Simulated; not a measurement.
**Al(100) / 4.5 Å vacuum / Al(100): how long must the leads be?**

A convergence test of lead length for Al(100) / 4.5 Å vacuum / Al(100).

Program: an electronic-structure code. Level of theory: plane-wave DFT, PBE, PAW files; density and current solved under bias between two reservoirs (Landauer), atoms on ideal sites. Results are calculated unless marked as measured.

### 1. The starting structure

The cell holds 18 atoms: 18 Al. Cell: a = 2.862 Å, b = 2.862 Å, c = 50.884 Å, α = 90.0°, β = 90.0°, γ = 90.0°. It derives from Al. Regions: left lead, 9 atoms (9 Al); right lead, 9 atoms (9 Al). Vacuum lies along c.

### 2. Leads of 16.2 Å

The density is solved on a 7×7 mesh with one point along the slab's normal, since vacuum closes the cell; the transmission takes a finer 14×14 mesh, because tunnelling weighs small parts of the zone. The current is taken at 300 K, and the energy step of 0.036 eV resolves that Fermi function; the density is filled with the wider smearing of 0.1 eV, which the coarser mesh needs. The outer part of each lead acts as a reservoir. Here each lead spans 16.2 Å between its outer planes; longer leads screen the junction better and cost more bands and plane waves.

s

Input file input.yaml:

```yaml
crystal:
  lattice:
    - [2.862347037, 0.0, 0.0]
    - [0.0, 2.862347037, 0.0]
    - [0.0, 0.0, 50.88376]
  atoms:
    - { symbol: Al, position: [0.0, 0.0, 0.1375684501] }
    - { symbol: Al, position: [0.5, 0.5, 0.1773450901] }
    - { symbol: Al, position: [0.0, 0.0, 0.21712173] }
    - { symbol: Al, position: [0.5, 0.5, 0.2568983699] }
    - { symbol: Al, position: [0.0, 0.0, 0.2966750099] }
    - { symbol: Al, position: [0.5, 0.5, 0.3364516498] }
    - { symbol: Al, position: [0.0, 0.0, 0.3762282897] }
    - { symbol: Al, position: [0.5, 0.5, 0.4160049297] }
    - { symbol: Al, position: [0.0, 0.0, 0.4557815696] }
    - { symbol: Al, position: [0.0, 0.0, 0.5442184304] }
    - { symbol: Al, position: [0.5, 0.5, 0.5839950703] }
    - { symbol: Al, position: [0.0, 0.0, 0.6237717103] }
    - { symbol: Al, position: [0.5, 0.5, 0.6635483502] }
    - { symbol: Al, position: [0.0, 0.0, 0.7033249901] }
    - { symbol: Al, position: [0.5, 0.5, 0.7431016301] }
    - { symbol: Al, position: [0.0, 0.0, 0.78287827] }
    - { symbol: Al, position: [0.5, 0.5, 0.8226549099] }
    - { symbol: Al, position: [0.0, 0.0, 0.8624315499] }
kpoints:
  mp_grid: { grid: [7, 7, 1] }
hamiltonian:
  xc: pbe
scf:
  occupations: { method: fermi_dirac, width: 0.1 }
  max_iter: 80
output:
  current_voltage:
    leads: [[3, 5], [12, 14]]
    bias: [0.5]
    kmesh: [14, 14]
    de: 0.036
    electrode_ends: [8, 9]
  write_potential: true
  write_density: true
  volumetric_format: npy
```

The run is started by

```console
$ dft run input.yaml --threads 8 --pin off --max-ram 14336MiB --backend cpu --events-out ev --progress --plain --runs-dir out
```

Numbers of over 12 decimals in the logs are rounded to 6 here.

What it wrote:

```text
Engine: dft, aarch64-unknown-linux-gnu
Pseudopotentials: kind: paw
Pseudopotential: Al, paw, valence charge 3, recommended cutoff 420 eV (normal), Al.paw
Functional definition: PBE
  parameter kappa = 0.804
  parameter beta = 0.066725
  exchange = pbe_x(kappa = kappa, mu = beta*pi^2/3)
  correlation = pbe_c(beta = beta)
Crystal: 18 atoms, lattice volume = 416.892 Å³
Basis set: ecut = 420 eV, 8175 PW (Γ)
Bands: 45, of which v1, the nominal top of the filled ones, is band 27 counted from 1 (26 counted from 0)
Symmetry: 16 space group operations
Space group: P4/mmm (ITA 123), of the structure as read, at distance tolerance 7.5e-5 Å
k-points: 10 of 49
Non-local potential: Al, projectors of the file, l = 0: 2, l = 1: 2, l = 2: 1
PAW form: soft (Blöchl's): semilocal exchange-correlation on the pseudo side does not see the compensation charge
PAW one-centre angular grid: Al, 110 points (default); XC on 64 Gauss nodes
Initial density: superposition of atomic densities (neutral atoms: chi_scale 0, normalization atom), corrected by the library's trained network
Initial wavefunctions: pseudopotential atomic-orbital guess
Functional: x = pbe(κ = 0.804, μ = 0.219515), c = pbe(β = 0.066725)
SCF iter   1: F=—  HF=-9673.562497 eV  |F-HF|=—  |Δ(HF+E_count)|=         —  Δρ=2.35e-3  dr2=1.12e0  ethr=1.77e-3  ⟨swp⟩=12.0  Hψ=2771  notcnv=0  defer=8
preconditioner: auto → LDOS  [metal: Δε(μ)=0.035 eV  Ē_g=6.712 eV  σ=0.100 eV  W_gap=0.09  n_scr=30 (ndim 8)  ℏωp=13.4 eV  f_vac=0.189  D(μ)=5.20/eV (n_scr^D=24)  β→1.0]
SCF iter   2: F=—  HF=-9673.529241 eV  |F-HF|=—  |Δ(HF+E_count)|=   3.33e-2  Δρ=9.24e-4  dr2=1.06e-1  ethr=1.77e-3  ⟨swp⟩=1.7  Hψ=547  notcnv=0  defer=14
SCF iter   3: F=—  HF=-9673.527934 eV  |F-HF|=—  |Δ(HF+E_count)|=   1.31e-3  Δρ=1.75e-4  dr2=1.03e-3  ethr=1.96e-4  ⟨swp⟩=1.3  Hψ=416  notcnv=0  defer=21
SCF iter   4: F=—  HF=-9673.528153 eV  |F-HF|=—  |Δ(HF+E_count)|=   2.19e-4  Δρ=5.11e-5  dr2=3.49e-5  ethr=1.92e-6  ⟨swp⟩=3.1  Hψ=790  notcnv=0  defer=21
SCF iter   5: F=—  HF=-9673.528148 eV  |F-HF|=—  |Δ(HF+E_count)|=   5.05e-6  Δρ=1.34e-5  dr2=2.00e-6  ethr=6.47e-8  ⟨swp⟩=2.3  Hψ=728  notcnv=0  defer=18
SCF iter   6: F=—  HF=-9673.528149 eV  |F-HF|=—  |Δ(HF+E_count)|=   1.25e-6  Δρ=3.94e-6  dr2=4.14e-7  ethr=3.71e-9  ⟨swp⟩=2.5  Hψ=704  notcnv=0  defer=18
SCF iter   7: F=-9673.528149 eV  HF=-9673.528149 eV  |F-HF|=1.68e-8  |Δ(HF+E_count)|=   7.96e-9  Δρ=9.81e-7  dr2=2.80e-8  ethr=1.85e-10  ⟨swp⟩=22.4  Hψ=2463  notcnv=0
SCF 1 converged in 7 iterations: F = -9673.528149 eV  dr2 = 2.80e-8
  greatest PAW one-centre occupation: 0.477 electrons in one spin orbital (limit 2), on the Al atom at site 17 (counted from 0), in its partial waves of l = 0
bias +0 V, iteration  1: dr2 3.87e-2 eV, mean Fermi level 4.4838 eV
bias +0 V, iteration  2: dr2 4.05e-3 eV, mean Fermi level 4.4764 eV
bias +0 V, iteration  3: dr2 6.84e-5 eV, mean Fermi level 4.4762 eV
bias +0 V, iteration  4: dr2 2.93e-6 eV, mean Fermi level 4.4756 eV
bias +0 V, iteration  5: dr2 2.43e-7 eV, mean Fermi level 4.4754 eV
bias +0 V, iteration  6: dr2 1.37e-8 eV, mean Fermi level 4.4752 eV
bias +0.5 V, iteration  1: dr2 3.23e1 eV, mean Fermi level 4.4592 eV
bias +0.5 V, iteration  2: dr2 3.96e-2 eV, mean Fermi level 4.4680 eV
bias +0.5 V, iteration  3: dr2 2.43e-3 eV, mean Fermi level 4.4708 eV
bias +0.5 V, iteration  4: dr2 1.29e-4 eV, mean Fermi level 4.4725 eV
bias +0.5 V, iteration  5: dr2 7.91e-6 eV, mean Fermi level 4.4729 eV
bias +0.5 V, iteration  6: dr2 2.09e-6 eV, mean Fermi level 4.4732 eV
bias +0.5 V, iteration  7: dr2 1.79e-7 eV, mean Fermi level 4.4732 eV
bias +0.5 V, iteration  8: dr2 1.15e-8 eV, mean Fermi level 4.4732 eV
transmission: 100 of 900 steps passed
transmission: 185 of 900 steps passed
[...]
transmission: 900 of 900 steps passed
WARN: The output density's exchange-correlation potential varies sharply where the density is thin. Do not read a vacuum level from v_tot or v_xc, or from such a field of the output density. On a cell that repeats whose density bears no net charge and no dipole along the vacuum's axis use v_es (v_loc + v_h of the components); under efield.dipole_correction with no amplitude use v_es + v_field, which holds any externa [...]
SCF converged after 7 iterations
Free energy (F): -9673.528149 eV
Harris-Foulkes:  -9673.528149 eV  (|F-HF|=1.68e-8)
Internal energy: -9673.341814 eV  (E = F + TS)
E sigma→0 (E₀):  -9673.434982 eV
Entropy (-TS):   -0.186336 eV (-10.352 meV/atom)
Fermi energy:    4.480006 eV
--- Per-component energies (eV) ---
  E_band       = 12.863873
  E_kinetic    = 398.582054
  E_local      = -12465.356998  (includes V_loc(G=0)·N_el)
  E_nonlocal   = 186.687705
  E_hartree    = 6235.671272
  E_xc         = -708.946040
  E_vxc        = -512.863767  (∫ρ·V_xc dr)
  E_paw        = -8411.585802  (= ΣΔE_a)
  E_vpaw       = -65.518031  (= ΣTr[D̂ρ^β])
  E_aug_tail   = -0.000040  (compensation charges beyond the density's cutoff)
  E_ewald      = 5091.606035
  E_smearing   = -0.186336  (= −TS)
  E_closure    = -0.000000  (closes the sum)
  Σ components = -9673.528149   (vs F -9673.528149, Δ=0.00e0)
--- Band table (eV; the first three rows and the last of 10) ---
  k-point 0: bands = [... 23 lower, 6.2818, 7.3799, 7.8803, 8.4058, 9.0624, 9.3289, 9.8057, 9.8059, ... 14 higher]
  k-point 1: bands = [... 23 lower, 6.1629, 6.1632, 6.3246, 6.5375, 6.7385, 6.8909, 6.9103, 7.5606, ... 14 higher]
  k-point 2: bands = [... 23 lower, 3.2254, 3.3671, 3.6375, 3.8898, 3.8996, 4.7083, 4.7219, 5.6445, ... 14 higher]
  k-point 9: bands = [... 23 lower, 3.5282, 3.9621, 3.9672, 4.0716, 4.0820, 4.5124, 4.5600, 4.6884, ... 14 higher]
--- Current–voltage curve ---
  leads      : [3, 5] from 7.00 to 23.19 and [12, 14] from 27.69 to 43.88 Å, reservoirs outside 17.19 and 33.69
  electrodes : end at 23.19 and 27.69 Å
  density    : 89 bands, filled at a thermal energy of 1.000e-1 eV; current at 300 K
  bias (V)   current (A)   every other point   every other energy   edges, levels   drop (V)   electrons moved   misfit (meV)   iterations
        +0      0.0000e0            0.0000e0             0.0000e0        0.0000e0     +0.000            0.00e0          835.5   6
      +0.5     3.9043e-6           4.7518e-6            3.8999e-6      1.7812e-10     +0.433           8.53e-3          835.0   8
  At 0 V the conductance is 8.6691e-6 S, 1.0581e14 S/m².
```

Elapsed: 58 s, on 8 threads of Arm Neoverse V1, shared host; peak memory 2.1 GiB.

The column dr2 measures how far the density is from self-consistency, as an energy; F and HF (Harris–Foulkes) agree once it is small.

The run finished; it serves as a test, and its numbers are not taken as the result.

### 3. Leads of 22.3 Å

Here each lead spans 22.3 Å between its outer planes; longer leads screen the junction better and cost more bands and plane waves.

 

System of this step: Al(100) / 4.5 Å vacuum / Al(100). The cell holds 24 atoms: 24 Al. Cell: a = 2.862 Å, b = 2.862 Å, c = 63.028 Å, α = 90.0°, β = 90.0°, γ = 90.0°. It derives from Al. Regions: left lead, 12 atoms (12 Al); right lead, 12 atoms (12 Al). Vacuum lies along c.

Input file input.yaml:

```yaml
crystal:
  lattice:
    - [2.862347037, 0.0, 0.0]
    - [0.0, 2.862347037, 0.0]
    - [0.0, 0.0, 63.02767]
  atoms:
    - { symbol: Al, position: [0.0, 0.0, 0.1110623318] }
    - { symbol: Al, position: [0.5, 0.5, 0.1431749738] }
    - { symbol: Al, position: [0.0, 0.0, 0.1752876157] }
    - { symbol: Al, position: [0.5, 0.5, 0.2074002577] }
    - { symbol: Al, position: [0.0, 0.0, 0.2395128997] }
    - { symbol: Al, position: [0.5, 0.5, 0.2716255416] }
    - { symbol: Al, position: [0.0, 0.0, 0.3037381836] }
    - { symbol: Al, position: [0.5, 0.5, 0.3358508255] }
    - { symbol: Al, position: [0.0, 0.0, 0.3679634675] }
    - { symbol: Al, position: [0.5, 0.5, 0.4000761094] }
    - { symbol: Al, position: [0.0, 0.0, 0.4321887514] }
    - { symbol: Al, position: [0.5, 0.5, 0.4643013933] }
    - { symbol: Al, position: [0.5, 0.5, 0.5356986067] }
    - { symbol: Al, position: [0.0, 0.0, 0.5678112486] }
    - { symbol: Al, position: [0.5, 0.5, 0.5999238906] }
    - { symbol: Al, position: [0.0, 0.0, 0.6320365325] }
    - { symbol: Al, position: [0.5, 0.5, 0.6641491745] }
    - { symbol: Al, position: [0.0, 0.0, 0.6962618164] }
    - { symbol: Al, position: [0.5, 0.5, 0.7283744584] }
    - { symbol: Al, position: [0.0, 0.0, 0.7604871003] }
    - { symbol: Al, position: [0.5, 0.5, 0.7925997423] }
    - { symbol: Al, position: [0.0, 0.0, 0.8247123843] }
    - { symbol: Al, position: [0.5, 0.5, 0.8568250262] }
    - { symbol: Al, position: [0.0, 0.0, 0.8889376682] }
kpoints:
  mp_grid: { grid: [7, 7, 1] }
hamiltonian:
  xc: pbe
scf:
  occupations: { method: fermi_dirac, width: 0.1 }
  max_iter: 80
output:
  current_voltage:
    leads: [[5, 7], [17, 19]]
    bias: [0.5]
    kmesh: [14, 14]
    de: 0.036
    electrode_ends: [11, 12]
  write_potential: true
  write_density: true
  volumetric_format: npy
```

What it wrote:

```text
[...]
Crystal: 24 atoms, lattice volume = 516.388 Å³
Basis set: ecut = 420 eV, 10119 PW (Γ)
Bands: 60, of which v1, the nominal top of the filled ones, is band 36 counted from 1 (35 counted from 0)
Symmetry: 16 space group operations
[...]
k-points: 10 of 49
[...]
SCF iter   1: F=—  HF=-12898.710296 eV  |F-HF|=—  |Δ(HF+E_count)|=         —  Δρ=2.31e-3  dr2=2.02e0  ethr=1.77e-3  ⟨swp⟩=11.4  Hψ=3741  notcnv=0  defer=16
[...]
SCF iter   7: F=-12898.668406 eV  HF=-12898.668406 eV  |F-HF|=7.91e-10  |Δ(HF+E_count)|=   1.88e-8  Δρ=7.98e-7  dr2=1.00e-8  ethr=1.39e-10  ⟨swp⟩=44.9  Hψ=3455  notcnv=0
the search or the solves at the SCF's close seem to have found levels that the self-consistency loop had missed (the run counts 2). By its estimate they hold under 1e-12 electrons; where the run keeps them, the occupations were computed again with them
SCF 1 converged in 7 iterations: F = -12898.668406 eV  dr2 = 1.00e-8
[...]
bias +0 V, iteration  1: dr2 5.37e-2 eV, mean Fermi level 5.1636 eV
bias +0 V, iteration  2: dr2 3.89e-4 eV, mean Fermi level 5.1612 eV
bias +0 V, iteration  3: dr2 6.18e-5 eV, mean Fermi level 5.1605 eV
bias +0 V, iteration  4: dr2 1.50e-6 eV, mean Fermi level 5.1604 eV
bias +0 V, iteration  5: dr2 8.19e-8 eV, mean Fermi level 5.1602 eV
bias +0.5 V, iteration  1: dr2 7.45e1 eV, mean Fermi level 5.1329 eV
bias +0.5 V, iteration  2: dr2 4.45e0 eV, mean Fermi level 5.1497 eV
bias +0.5 V, iteration  3: dr2 1.98e-2 eV, mean Fermi level 5.1605 eV
bias +0.5 V, iteration  4: dr2 2.42e-4 eV, mean Fermi level 5.1579 eV
bias +0.5 V, iteration  5: dr2 3.03e-5 eV, mean Fermi level 5.1584 eV
bias +0.5 V, iteration  6: dr2 5.13e-6 eV, mean Fermi level 5.1584 eV
bias +0.5 V, iteration  7: dr2 3.04e-6 eV, mean Fermi level 5.1585 eV
bias +0.5 V, iteration  8: dr2 1.32e-7 eV, mean Fermi level 5.1585 eV
bias +0.5 V, iteration  9: dr2 1.09e-8 eV, mean Fermi level 5.1585 eV
transmission: 116 of 1080 steps passed
transmission: 220 of 1080 steps passed
[...]
transmission: 1080 of 1080 steps passed
[...]
SCF converged after 7 iterations
Free energy (F): -12898.668406 eV
[...]
Internal energy: -12898.366556 eV  (E = F + TS)
E sigma→0 (E₀):  -12898.517481 eV
Entropy (-TS):   -0.301850 eV (-12.577 meV/atom)
Fermi energy:    5.171855 eV
[...]
--- Band table (eV; the first three rows and the last of 10) ---
  k-point 0: bands = [... 32 lower, 8.2623, 8.6832, 9.0960, 9.6861, 9.9132, 10.4231, 10.4232, 10.5980, ... 20 higher]
  k-point 1: bands = [... 32 lower, 6.9610, 6.9806, 7.0953, 7.1539, 7.5000, 7.5689, 7.5709, 7.8319, ... 20 higher]
  k-point 2: bands = [... 32 lower, 3.9661, 4.1898, 4.3840, 4.3883, 4.9712, 4.9780, 5.6552, 5.6733, ... 20 higher]
  k-point 9: bands = [... 32 lower, 4.3381, 4.3444, 4.5933, 4.6001, 5.0153, 5.0249, 5.0344, 5.0459, ... 20 higher]
--- Current–voltage curve ---
[...]
electrodes : end at 29.26 and 33.76 Å
  density    : 108 bands, filled at a thermal energy of 1.000e-1 eV; current at 300 K
[...]
At 0 V the conductance is 8.7660e-6 S, 1.0699e14 S/m².
```

Wall time 83 s (8 threads); peak memory 3 GiB; 8.5 min of CPU time.

This step gave:

```yaml
free_energy: -12898.6684 eV
energy_at_zero_smearing: -12898.5175 eV
fermi_energy: 5.172 eV
conductance_at_0_v: 1.07e14 S/m²
conductance_at_0_v_per_cell: 0.1131 G₀
current_at_0p5_v: 3.95e-6 A
voltage_drop_at_0p5_v: 0.4267 V
cell_area: 8.193 Å²
i_v_at_the_lowest_positive_bias_per_cell: 0.1019 G₀
```

Cell area 8.193 Å². Current through one cell, I against bias:

| bias (V) | current through one cell, I (μA) |
| --- | --- |
| 0.000 | 0 |
| 0.500 | 3.95 |

Curves for up to five of the biases; the window between the two Fermi levels is ±V/2. The transmission per spin, zone mean by energy, zero at the mean Fermi level; read off at these points:

| energy (eV) | 0 V | 0.5 V |
| --- | --- | --- |
| -0.540 | - | 0.0616 |
| -0.504 | - | 0.0671 |
| -0.468 | - | 0.0789 |
| -0.432 | - | 0.0919 |
| -0.396 | - | 0.0972 |
| -0.360 | - | 0.0686 |
| -0.324 | - | 0.0662 |
| -0.288 | 0.0836 | 0.0726 |
| -0.252 | 0.113 | 0.0776 |
| -0.216 | 0.0795 | 0.0744 |
| -0.180 | 0.0768 | 0.0860 |
| -0.144 | 0.0791 | 0.0879 |
| -0.108 | 0.0798 | 0.0938 |
| -0.072 | 0.0902 | 0.107 |
| -0.036 | 0.0936 | 0.120 |
| 0.000 | 0.137 | 0.118 |
| 0.036 | 0.116 | 0.0899 |
| 0.072 | 0.135 | 0.0929 |
| 0.108 | 0.104 | 0.0969 |
| 0.144 | 0.101 | 0.108 |
| 0.180 | 0.106 | 0.118 |
| 0.216 | 0.145 | 0.126 |
| 0.252 | 0.115 | 0.132 |
| 0.288 | 0.119 | 0.121 |
| 0.324 | - | 0.110 |
| 0.360 | - | 0.104 |
| 0.396 | - | 0.107 |
| 0.432 | - | 0.116 |
| 0.468 | - | 0.133 |
| 0.504 | - | 0.151 |
| 0.540 | - | 0.137 |

Open channels of the leads at 0 V, zone mean against energy, zero at the Fermi level:

| energy (eV) | channels left | channels right |
| --- | --- | --- |
| -0.288 | 1.62 | 1.62 |
| -0.252 | 1.54 | 1.54 |
| -0.216 | 1.56 | 1.56 |
| -0.180 | 1.56 | 1.56 |
| -0.144 | 1.60 | 1.60 |
| -0.108 | 1.62 | 1.62 |
| -0.072 | 1.66 | 1.66 |
| -0.036 | 1.62 | 1.62 |
| 0.000 | 1.62 | 1.62 |
| 0.036 | 1.58 | 1.58 |
| 0.072 | 1.62 | 1.62 |
| 0.108 | 1.70 | 1.70 |
| 0.144 | 1.68 | 1.68 |
| 0.180 | 1.67 | 1.67 |
| 0.216 | 1.67 | 1.67 |
| 0.252 | 1.63 | 1.63 |
| 0.288 | 1.63 | 1.63 |

Table of Hartree potential energy less that at 0 V, planar mean, 0.5 V by z:

z (Å), Hartree potential energy less that at 0 V, planar mean, 0.5 V (eV) and a bar from the least value:
```
        0     -0.015 ##############
        2      0.083 ####################
        4      0.180 ##########################
        6      0.247 ##############################
        8      0.250 ##############################
       10      0.244 ##############################
       12      0.243 ##############################
       14      0.238 #############################
       16      0.234 #############################
       18      0.229 #############################
       20      0.223 ############################
       22      0.217 ############################
       24      0.222 ############################
       26      0.208 ############################
       28      0.213 ############################
       30      0.197 ###########################
       32     -0.087 ##########
       34     -0.215 ##
       36     -0.204 ###
       38     -0.201 ###
       40     -0.206 ###
       42     -0.207 ###
       44     -0.218 ##
       46     -0.233 #
       48     -0.246 
       50     -0.250 
       52     -0.249 
       54     -0.246 
       56     -0.245 
       58     -0.244 
       60     -0.163 #####
       62     -0.066 ###########
```

The biased cycles converged, and the potential of a lead differs from one period to the next by at most 56 meV, more than the few hundredths of an eV wanted.

(Continued in part 2 of 2.)

[Logs are printed without paths, hosts, clocks, repeated set-up lines and the standing remarks that a program may print on its own settings, such as how far it seeks lower states.]

[Hosts, paths, dates, database ids (printed as entryN), source tags and the programs' standing remarks are cut or masked in the printed files.]
